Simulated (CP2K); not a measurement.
## NEXAFS of formyloxirane from linear-response TDDFT

Wanted: line positions and strengths at the C K edge of formyloxirane.

Method: linear-response TDDFT with core-valence separation, all-electron GAPW, in CP2K 2026.2.

## 1. Starting point

Bond lengths: O1–C2 1.225 Å, C2–C3 1.473 Å, C3–C4 1.504 Å, C3–O5 1.437 Å, C4–O5 1.434 Å, C2–H6 1.102 Å, C3–H7 1.082 Å, C4–H8 1.083 Å, C4–H9 1.083 Å. Angles: O1–C2–C3 120.8°, O1–C2–H6 122.2°, C3–C2–H6 116.9°, C2–C3–C4 120.2°, C2–C3–O5 114.5°, C2–C3–H7 115.7°, C4–C3–O5 58.3°, C4–C3–H7 117.8°, O5–C3–H7 117.7°, C3–C4–O5 58.5°, C3–C4–H8 118.2°, C3–C4–H9 118.8°, O5–C4–H8 117.6°, O5–C4–H9 117.8°.

## 2. Geometry

The start structure is a rough guess, built from the bonding pattern.

Input file run.inp:

```
&GLOBAL
  PROJECT mol
  RUN_TYPE GEO_OPT
  PRINT_LEVEL LOW
  PREFERRED_DIAG_LIBRARY SCALAPACK
&END GLOBAL
&MOTION
  &GEO_OPT
    OPTIMIZER BFGS
    MAX_ITER 60
    MAX_FORCE 6.0E-4
    MAX_DR 6.0E-3
    RMS_DR 3.0E-3
  &END GEO_OPT
&END MOTION
&FORCE_EVAL
  &DFT
    BASIS_SET_FILE_NAME BASIS_MOLOPT_UZH
    POTENTIAL_FILE_NAME POTENTIAL_UZH
    CHARGE 0
    &MGRID
      CUTOFF 320
      REL_CUTOFF 40
    &END MGRID
    &SCF
      EPS_SCF 1.0E-6
      MAX_SCF 60
    &END SCF
    &XC
      &XC_FUNCTIONAL PBE
      &END XC_FUNCTIONAL
    &END XC
  &END DFT
  &SUBSYS
    &CELL
      ABC 12 12 12
      PERIODIC XYZ
    &END CELL
    &TOPOLOGY
      &CENTER_COORDINATES
      &END CENTER_COORDINATES
    &END TOPOLOGY
    &COORD
      O     1.835800   -0.125100   -1.289300
      C     1.350000    0.127800   -0.194000
      C    -0.061300    0.530100   -0.069000
      C    -1.124600   -0.504300    0.181500
      O    -0.625000    0.328500    1.236900
      H     1.938500    0.075100    0.736700
      H    -0.344100    1.425700   -0.607200
      H    -2.125400   -0.307400   -0.181900
      H    -0.843800   -1.550500    0.186500
    &END COORD
    &KIND O
      BASIS_SET TZV2P-MOLOPT-PBE-GTH-q6
      POTENTIAL GTH-PBE-q6
    &END KIND
    &KIND C
      BASIS_SET TZV2P-MOLOPT-PBE-GTH-q4
      POTENTIAL GTH-PBE-q4
    &END KIND
    &KIND H
      BASIS_SET TZV2P-MOLOPT-PBE-GTH-q1
      POTENTIAL GTH-PBE-q1
    &END KIND
  &END SUBSYS
&END FORCE_EVAL
```

Run with:

```
$ OMP_NUM_THREADS=2 cp2k.psmp -i run.inp -o run.out
```

Numbers of over 12 decimals in the logs are rounded to 6 here.

The program printed:

```text
 [... set-up and first SCF ...]
    16 DIIS/Diag.  0.62E-06    1.1     0.00000080       -51.4170106768 -8.95E-13
  *** SCF run converged in    16 steps ***
  Electronic density on regular grids:        -27.9999999952        0.0000000048
  Core density on regular grids:               27.9999999985       -0.0000000015
  Total charge density on r-space grids:        0.0000000033
  Total charge density g-space grids:           0.0000000033
  Overlap energy of the core charge distribution:               1.76294e-06
[...]
Total charge density on r-space grids:        0.0000000702
  Total charge density g-space grids:           0.0000000702
  Overlap energy of the core charge distribution:               1.41408e-06
  Self energy of the core charge distribution:               -128.703698
  Core Hamiltonian energy:                                     38.011070
  Hartree energy:                                              52.848595
  Exchange-correlation energy:                                -13.581076
  Total energy:                                               -51.425107
 ENERGY| Total FORCE_EVAL ( QS ) energy [hartree]            -51.425107
```

It took 6.5 min on 2 threads of Arm Neoverse V1, shared host; peak memory 1 GiB.

The optimisation converged. Bond lengths (Å): O1–C2 1.221, C2–C3 1.492, C3–C4 1.486, C3–O5 1.457, C4–O5 1.433, C–H 1.093 to 1.119.

## 3. C K edge, PBEh(45%), aug-cc-pVDZ

One atom of each bonding pattern is excited: C2 (bonded to C, O and H), C3 (bonded to 2 C, O and H) and C4 (bonded to C, O and 2 H).

Input file run.inp:

```
&GLOBAL
  PROJECT mol
  RUN_TYPE ENERGY
  PRINT_LEVEL LOW
  PREFERRED_DIAG_LIBRARY SCALAPACK
&END GLOBAL
&FORCE_EVAL
  &DFT
    BASIS_SET_FILE_NAME EMSL_BASIS_SETS
    POTENTIAL_FILE_NAME POTENTIAL
    AUTO_BASIS RI_XAS MEDIUM
    CHARGE 0
    &MGRID
      CUTOFF 300
      REL_CUTOFF 50
      NGRIDS 5
    &END MGRID
    &QS
      METHOD GAPW
    &END QS
    &POISSON
      PERIODIC NONE
      PSOLVER WAVELET
    &END POISSON
    &SCF
      SCF_GUESS ATOMIC
      EPS_SCF 1.0E-07
      MAX_SCF 60
    &END SCF
    &XC
      &XC_FUNCTIONAL
        &HYB_GGA_XC_PBEH
          _BETA 0.45
        &END HYB_GGA_XC_PBEH
      &END XC_FUNCTIONAL
      &HF
        FRACTION 0.45
        &MEMORY
          MAX_MEMORY 4800
        &END MEMORY
      &END HF
    &END XC
    &XAS_TDP
      &DONOR_STATES
        DEFINE_EXCITED BY_INDEX
        ATOM_LIST 2 3 4
        STATE_TYPES 1s 1s 1s
        N_SEARCH 5
        LOCALIZE
      &END DONOR_STATES
      TAMM_DANCOFF T
      N_EXCITED 30
      GRID C 150 200
      &KERNEL
        RI_REGION 3
        &XC_FUNCTIONAL
          &HYB_GGA_XC_PBEH
            _BETA 0.45
          &END HYB_GGA_XC_PBEH
        &END XC_FUNCTIONAL
        &EXACT_EXCHANGE
          FRACTION 0.45
        &END EXACT_EXCHANGE
      &END KERNEL
    &END XAS_TDP
    &LOCALIZE
    &END LOCALIZE
  &END DFT
  &SUBSYS
    &CELL
      ABC 13 13 13
      PERIODIC NONE
    &END CELL
    &TOPOLOGY
      &CENTER_COORDINATES
      &END CENTER_COORDINATES
    &END TOPOLOGY
    &COORD
      O     2.005004    0.185933   -1.365232
      C     1.311916   -0.044236   -0.386311
      C    -0.052967    0.523309   -0.182172
      C    -1.103111   -0.363575    0.383603
      O    -0.479135    0.630115    1.206700
      H     1.658969   -0.713430    0.440890
      H    -0.345767    1.348850   -0.835497
      H    -2.141788   -0.167596    0.105201
      H    -0.853121   -1.399370    0.632819
    &END COORD
    &KIND O
      BASIS_SET aug-cc-pVDZ
      POTENTIAL ALL
    &END KIND
    &KIND C
      BASIS_SET aug-cc-pVDZ
      POTENTIAL ALL
    &END KIND
    &KIND H
      BASIS_SET aug-cc-pVDZ
      POTENTIAL ALL
    &END KIND
  &END SUBSYS
&END FORCE_EVAL
```

The program printed:

```text
[banner, memory and clock lines left out]
 [... set-up lines ...]
 [... banner ...]
 TOTAL NUMBERS AND MAXIMUM NUMBERS
  Total number of            - Atomic kinds:                                   3
                             - Atoms:                                          9
                             - Shell sets:                                    60
                             - Shells:                                        65
                             - Primitive Cartesian functions:                113
                             - Cartesian basis functions:                    161
                             - Spherical basis functions:                    151
  Maximum angular momentum of the orbital basis functions:                     2
 SCF PARAMETERS         Density guess:                                    ATOMIC
                        max_scf:                                              60
                        max_scf_history:                                       0
                        max_diis:                                              4
                        eps_scf:                                        1.00E-07
                        eps_scf_history:                                0.00E+00
                        eps_diis:                                       1.00E-01
                        eps_eigval:                                     1.00E-05
                        level_shift [a.u.]:                             0.000000
                        Mixing method:                           DIRECT_P_MIXING
                        No outer SCF
 Extrapolation method: initial_guess
 Number of electrons:                                                         38
 Number of occupied orbitals:                                                 19
 Number of molecular orbitals:                                                19
 Number of orbital functions:                                                151
 Number of independent orbital functions:                                    151
 SCF WAVEFUNCTION OPTIMIZATION
  Step     Update method      Time    Convergence         Total energy    Change
     1 P_Mix/Diag. 0.40E+00    9.1     0.75593205      -268.0446943739 -2.68E+02
     2 P_Mix/Diag. 0.40E+00    2.5     0.45362436      -267.3961717334  6.49E-01
     3 P_Mix/Diag. 0.40E+00    2.5     0.25551792      -267.1165523683  2.80E-01
     4 P_Mix/Diag. 0.40E+00    2.6     0.14691158      -266.9893136768  1.27E-01
     5 P_Mix/Diag. 0.40E+00    2.5     0.08447864      -266.9279954848  6.13E-02
     6 DIIS/Diag.  0.45E-02    2.6     0.05715640      -266.8967818267  3.12E-02
     7 DIIS/Diag.  0.13E-02    2.5     0.00127801      -266.8582902273  3.85E-02
     8 DIIS/Diag.  0.83E-03    2.5     0.00246238      -266.8582937914 -3.56E-06
     9 DIIS/Diag.  0.11E-02    2.6     0.00089604      -266.8582957019 -1.91E-06
    10 DIIS/Diag.  0.32E-03    2.5     0.00035407      -266.8582962319 -5.30E-07
    11 DIIS/Diag.  0.49E-04    2.5     0.00003947      -266.8582963201 -8.82E-08
    12 DIIS/Diag.  0.26E-04    2.5     0.00001162      -266.8582963241 -4.03E-09
    13 DIIS/Diag.  0.13E-04    2.6     0.00000503      -266.8582963244 -2.83E-10
    14 DIIS/Diag.  0.35E-05    2.5     0.00000179      -266.8582963245 -7.34E-11
    15 DIIS/Diag.  0.21E-05    2.5     0.00000076      -266.8582963245 -8.70E-12
    16 DIIS/Diag.  0.72E-06    2.5     0.00000031      -266.8582963245 -2.16E-12
    17 DIIS/Diag.  0.24E-06    2.5     0.00000018      -266.8582963245  0.00E+00
    18 DIIS/Diag.  0.19E-06    2.5     0.00000010      -266.8582963245 -5.12E-13
  *** SCF run converged in    18 steps ***
  Electronic density on regular grids:        -28.7213155160        9.2786844840
  Core density on regular grids:               38.0000000000       -0.0000000000
  Hard and soft densities (Lebedev):         -181.6654602282     -172.3867753473
  Total Rho_soft + Rho1_hard - Rho1_soft      -38.0000003970
  Total charge density (r-space):              -0.0000003970
  Total Rho_soft + Rho0_soft (g-space):        -0.0000004670
  Overlap energy of the core charge distribution:               4.55155e-06
  Self energy of the core charge distribution:               -238.800376
  Core Hamiltonian energy:                                    -33.259010
  Hartree energy:                                              80.374991
  Exchange-correlation energy:                                 -8.290237
  Hartree-Fock Exchange energy:                               -14.997843
  GAPW| Exc from hard and soft atomic rho1:                   -11.284118
  GAPW| local Eh = 1 center integrals:                        -40.601708
  Total energy:                                              -266.858296
  !===========================================================================!
  !                              XAS TDP                                      !
  !    Starting TDDFPT driven X-rays absorption spectroscopy calculations     !
  !===========================================================================!
  # Create and initialize the XAS_TDP environment
 LOCALIZE| The spread relative to a set of orbitals is computed
 LOCALIZE| Orbitals to be localized: Those with index between          1 and        5
 LOCALIZE| Spread defined by the Berry phase operator
 LOCALIZE| Optimal unitary transformation generated by Jacobi algorithm
  XAS_TDP| Reference calculation: Restricted Closed-Shell Kohn-Sham
  XAS_TDP| Tamm-Dancoff Approximation (TDA): On
  XAS_TDP| Transition Dipole Representation: VELOCITY
  XAS_TDP| EPS_PGF_XAS: 1.0E-05 (= EPS_PGF_ORB)
  XAS_TDP| EPS_FILTER: 1.0E-10
  XAS_TDP| Radial Grid(s) Info: Kind,  na,  nr
                                   C, 150, 200
  XAS_TDP| RI Region's Radius:  3.00 Ang
  XAS_TDP| XC Kernel Functional(s) used for the kernel:
 [... set-up lines ...]
  XAS_TDP| Exact Exchange Kernel: Yes
  EXACT_EXCHANGE| Scale: 0.450
  EXACT_EXCHANGE| Potential : Coulomb
  EXACT_EXCHANGE| EPS_SCREENING: 1.0E-08
  XAS_TDP| Overlap matrix occupation:  1.00
  # Localizing core orbitals for better identification
    Spread Functional     sum_in -w_i ln(|z_in|^2)    sum_in w_i(1-|z_in|^2)
                          sum_in w_i(1-|z_in|^2)/n
    Initial Spread (Berry) :                 1.6911386673        1.6773247727
                                             0.3354649545
    Localization by iterative Jacobi rotation
    Localization  for spin   1 converged in      2 iterations
    Spread Functional     sum_in -w_i ln(|z_in|^2)    sum_in w_i(1-|z_in|^2)
                          sum_in w_i(1-|z_in|^2)/n
    Total Spread (Berry) :                   0.4021386293        0.4017598598
                                             0.0803519720
  # Diagonalize localized MOs wrt the KS matrix in the subspace of each excited
    atom for better donor state identification.
  # Assign the relevant subset of the    5  lowest energy MOs to excited atoms
                    Associated    Associated        Distance to   MO spread (Ang^2)
  Spin  MO index    atom index     atom kind    MO center (Ang)   -w_i ln(|z_ij|^2)
     1         3             2             C          1.012E-04           2.755E-02
     1         4             4             C          1.290E-04           2.755E-02
     1         5             3             C          1.306E-04           2.756E-02
  # Integrating the xc kernel on the atomic grids ...
      Excited atom, natoms in RI_REGION:
                 2                    8
                 3                    9
                 4                    8
  # Computing the RI 3-center Coulomb integrals ...
  # Computing the RI 3-center Exchange integrals for batch    1(/   2) of 2 atoms of kind: C
  # Start of calculations for donor state of type 1s for atom   3 of kind C
    The following localized MO(s) have been associated with the donor state(s)
    based on the overlap with the components of a minimal STO basis:
                                             Spin   MO index     overlap(sum)
                                                1          5          0.98999
    The next best overlap for spin 1 is 0.00000 for MO with index    1
    Mulliken population analysis retricted to the associated MO(s) yields:
                                                  Spin  MO index     charge
                                                     1         5      0.990
    Calculations done:
    First singlet XAS excitation energy (eV):                283.619640
  # Start of calculations for donor state of type 1s for atom   4 of kind C
    The following localized MO(s) have been associated with the donor state(s)
    based on the overlap with the components of a minimal STO basis:
                                             Spin   MO index     overlap(sum)
                                                1          4          0.99230
    The next best overlap for spin 1 is 0.00000 for MO with index    1
    Mulliken population analysis retricted to the associated MO(s) yields:
                                                  Spin  MO index     charge
                                                     1         4      0.992
    Calculations done:
    First singlet XAS excitation energy (eV):                284.118102
  # Computing the RI 3-center Exchange integrals for batch    2(/   2) of 1 atoms of kind: C
  # Start of calculations for donor state of type 1s for atom   2 of kind C
    The following localized MO(s) have been associated with the donor state(s)
    based on the overlap with the components of a minimal STO basis:
                                             Spin   MO index     overlap(sum)
                                                1          3          0.99507
    The next best overlap for spin 1 is 0.00000 for MO with index    1
    Mulliken population analysis retricted to the associated MO(s) yields:
                                                  Spin  MO index     charge
                                                     1         3      0.995
    Calculations done:
    First singlet XAS excitation energy (eV):                281.553464
  !===========================================================================!
  !     End of TDDFPT driven X-rays absorption spectroscopy calculations      !
  !===========================================================================!
 ENERGY| Total FORCE_EVAL ( QS ) energy [hartree]           -266.858296
```

The job ended after 65 s (2 threads; peak memory 1.6 GiB; 1.8 min of CPU time).

151 basis functions. The leading line of an atom is its first one with 35 % of the strongest within 2.5 eV of its lowest line over the strength cut. The first lines with a strength over 0.0015, states within 0.01 eV together:

```
                       atom  energy (eV)  states  strength, one atom
  C2 (bonded to C, O and H)       281.55       1              0.0671
                                  286.92       1              0.0183
                                  287.67       1              0.0016
                                  288.03       1              0.0025
                                  288.81       1              0.0062
                                  289.06       1              0.0028
                                  289.37       1              0.0030
C3 (bonded to 2 C, O and H)       283.62       1              0.0135
                                  285.75       1              0.0397
                                  286.31       1              0.0260
                                  286.36       1              0.0085
                                  287.28       1              0.0018
                                  288.01       1              0.0048
                                  288.17       1              0.0041
C4 (bonded to C, O and 2 H)       284.12       1              0.0346
                                  285.39       1              0.0177
                                  285.94       1              0.0128
                                  286.35       1              0.0229
                                  287.29       1              0.0033
                                  287.50       1              0.0071
                                  287.87       1              0.0066
```

On this uncorrected scale the thresholds (GW2X ionisation energy less its shift, from the run below) lie at C2 289.0, C3 288.2 and C4 288.2 eV; lines above them are discretised continuum.

Broadened with Gaussians of full width 0.5 eV, alike atoms added (oscillator strength per eV; rows of zeros left out):

```
E (eV)    sum     C2     C3     C4
281.00  0.004  0.004  0.000  0.000
281.25  0.046  0.046  0.000  0.000
281.50  0.122  0.122  0.000  0.000
281.75  0.082  0.082  0.000  0.000
282.00  0.014  0.014  0.000  0.000
282.25  0.001  0.001  0.000  0.000
283.25  0.006  0.000  0.006  0.000
283.50  0.023  0.000  0.022  0.001
283.75  0.036  0.000  0.021  0.014
284.00  0.061  0.000  0.005  0.056
284.25  0.054  0.000  0.000  0.054
284.50  0.013  0.000  0.000  0.013
284.75  0.001  0.000  0.000  0.001
285.00  0.006  0.000  0.000  0.006
285.25  0.031  0.000  0.005  0.027
285.50  0.069  0.000  0.037  0.032
285.75  0.101  0.000  0.076  0.025
286.00  0.094  0.000  0.059  0.035
286.25  0.113  0.000  0.066  0.047
286.50  0.084  0.005  0.045  0.034
286.75  0.042  0.025  0.010  0.007
287.00  0.039  0.032  0.003  0.004
287.25  0.028  0.011  0.004  0.013
287.50  0.026  0.004  0.002  0.020
287.75  0.032  0.007  0.006  0.019
288.00  0.043  0.008  0.015  0.020
288.25  0.041  0.005  0.016  0.021
288.50  0.059  0.006  0.027  0.026
288.75  0.095  0.014  0.048  0.033
289.00  0.087  0.014  0.040  0.032
289.25  0.050  0.011  0.020  0.019
289.50  0.032  0.012  0.009  0.011
289.75  0.035  0.017  0.010  0.007
290.00  0.040  0.023  0.010  0.007
290.25  0.040  0.022  0.012  0.006
290.50  0.022  0.008  0.011  0.002
290.75  0.020  0.004  0.014  0.002
291.00  0.031  0.007  0.015  0.009
291.25  0.043  0.013  0.015  0.015
291.50  0.055  0.020  0.020  0.015
291.75  0.065  0.022  0.016  0.027
292.00  0.065  0.025  0.015  0.025
292.25  0.041  0.020  0.011  0.011
292.50  0.021  0.011  0.004  0.006
292.75  0.025  0.017  0.005  0.002
293.00  0.041  0.029  0.007  0.004
293.25  0.039  0.019  0.008  0.011
293.50  0.054  0.010  0.023  0.020
293.75  0.072  0.017  0.034  0.021
294.00  0.047  0.017  0.019  0.012
```

(Part 1 of 3 ends here.)

[Banner, clock and machine lines of the logs are left out without a mark of their own.]

[Logs are printed without paths, hosts, clocks, repeated set-up lines and the standing remarks that a program may print on its own settings, such as how far it seeks lower states.]

[Hosts, paths, dates, database ids (printed as entryN), source tags and the programs' standing remarks are cut or masked in the printed files.]
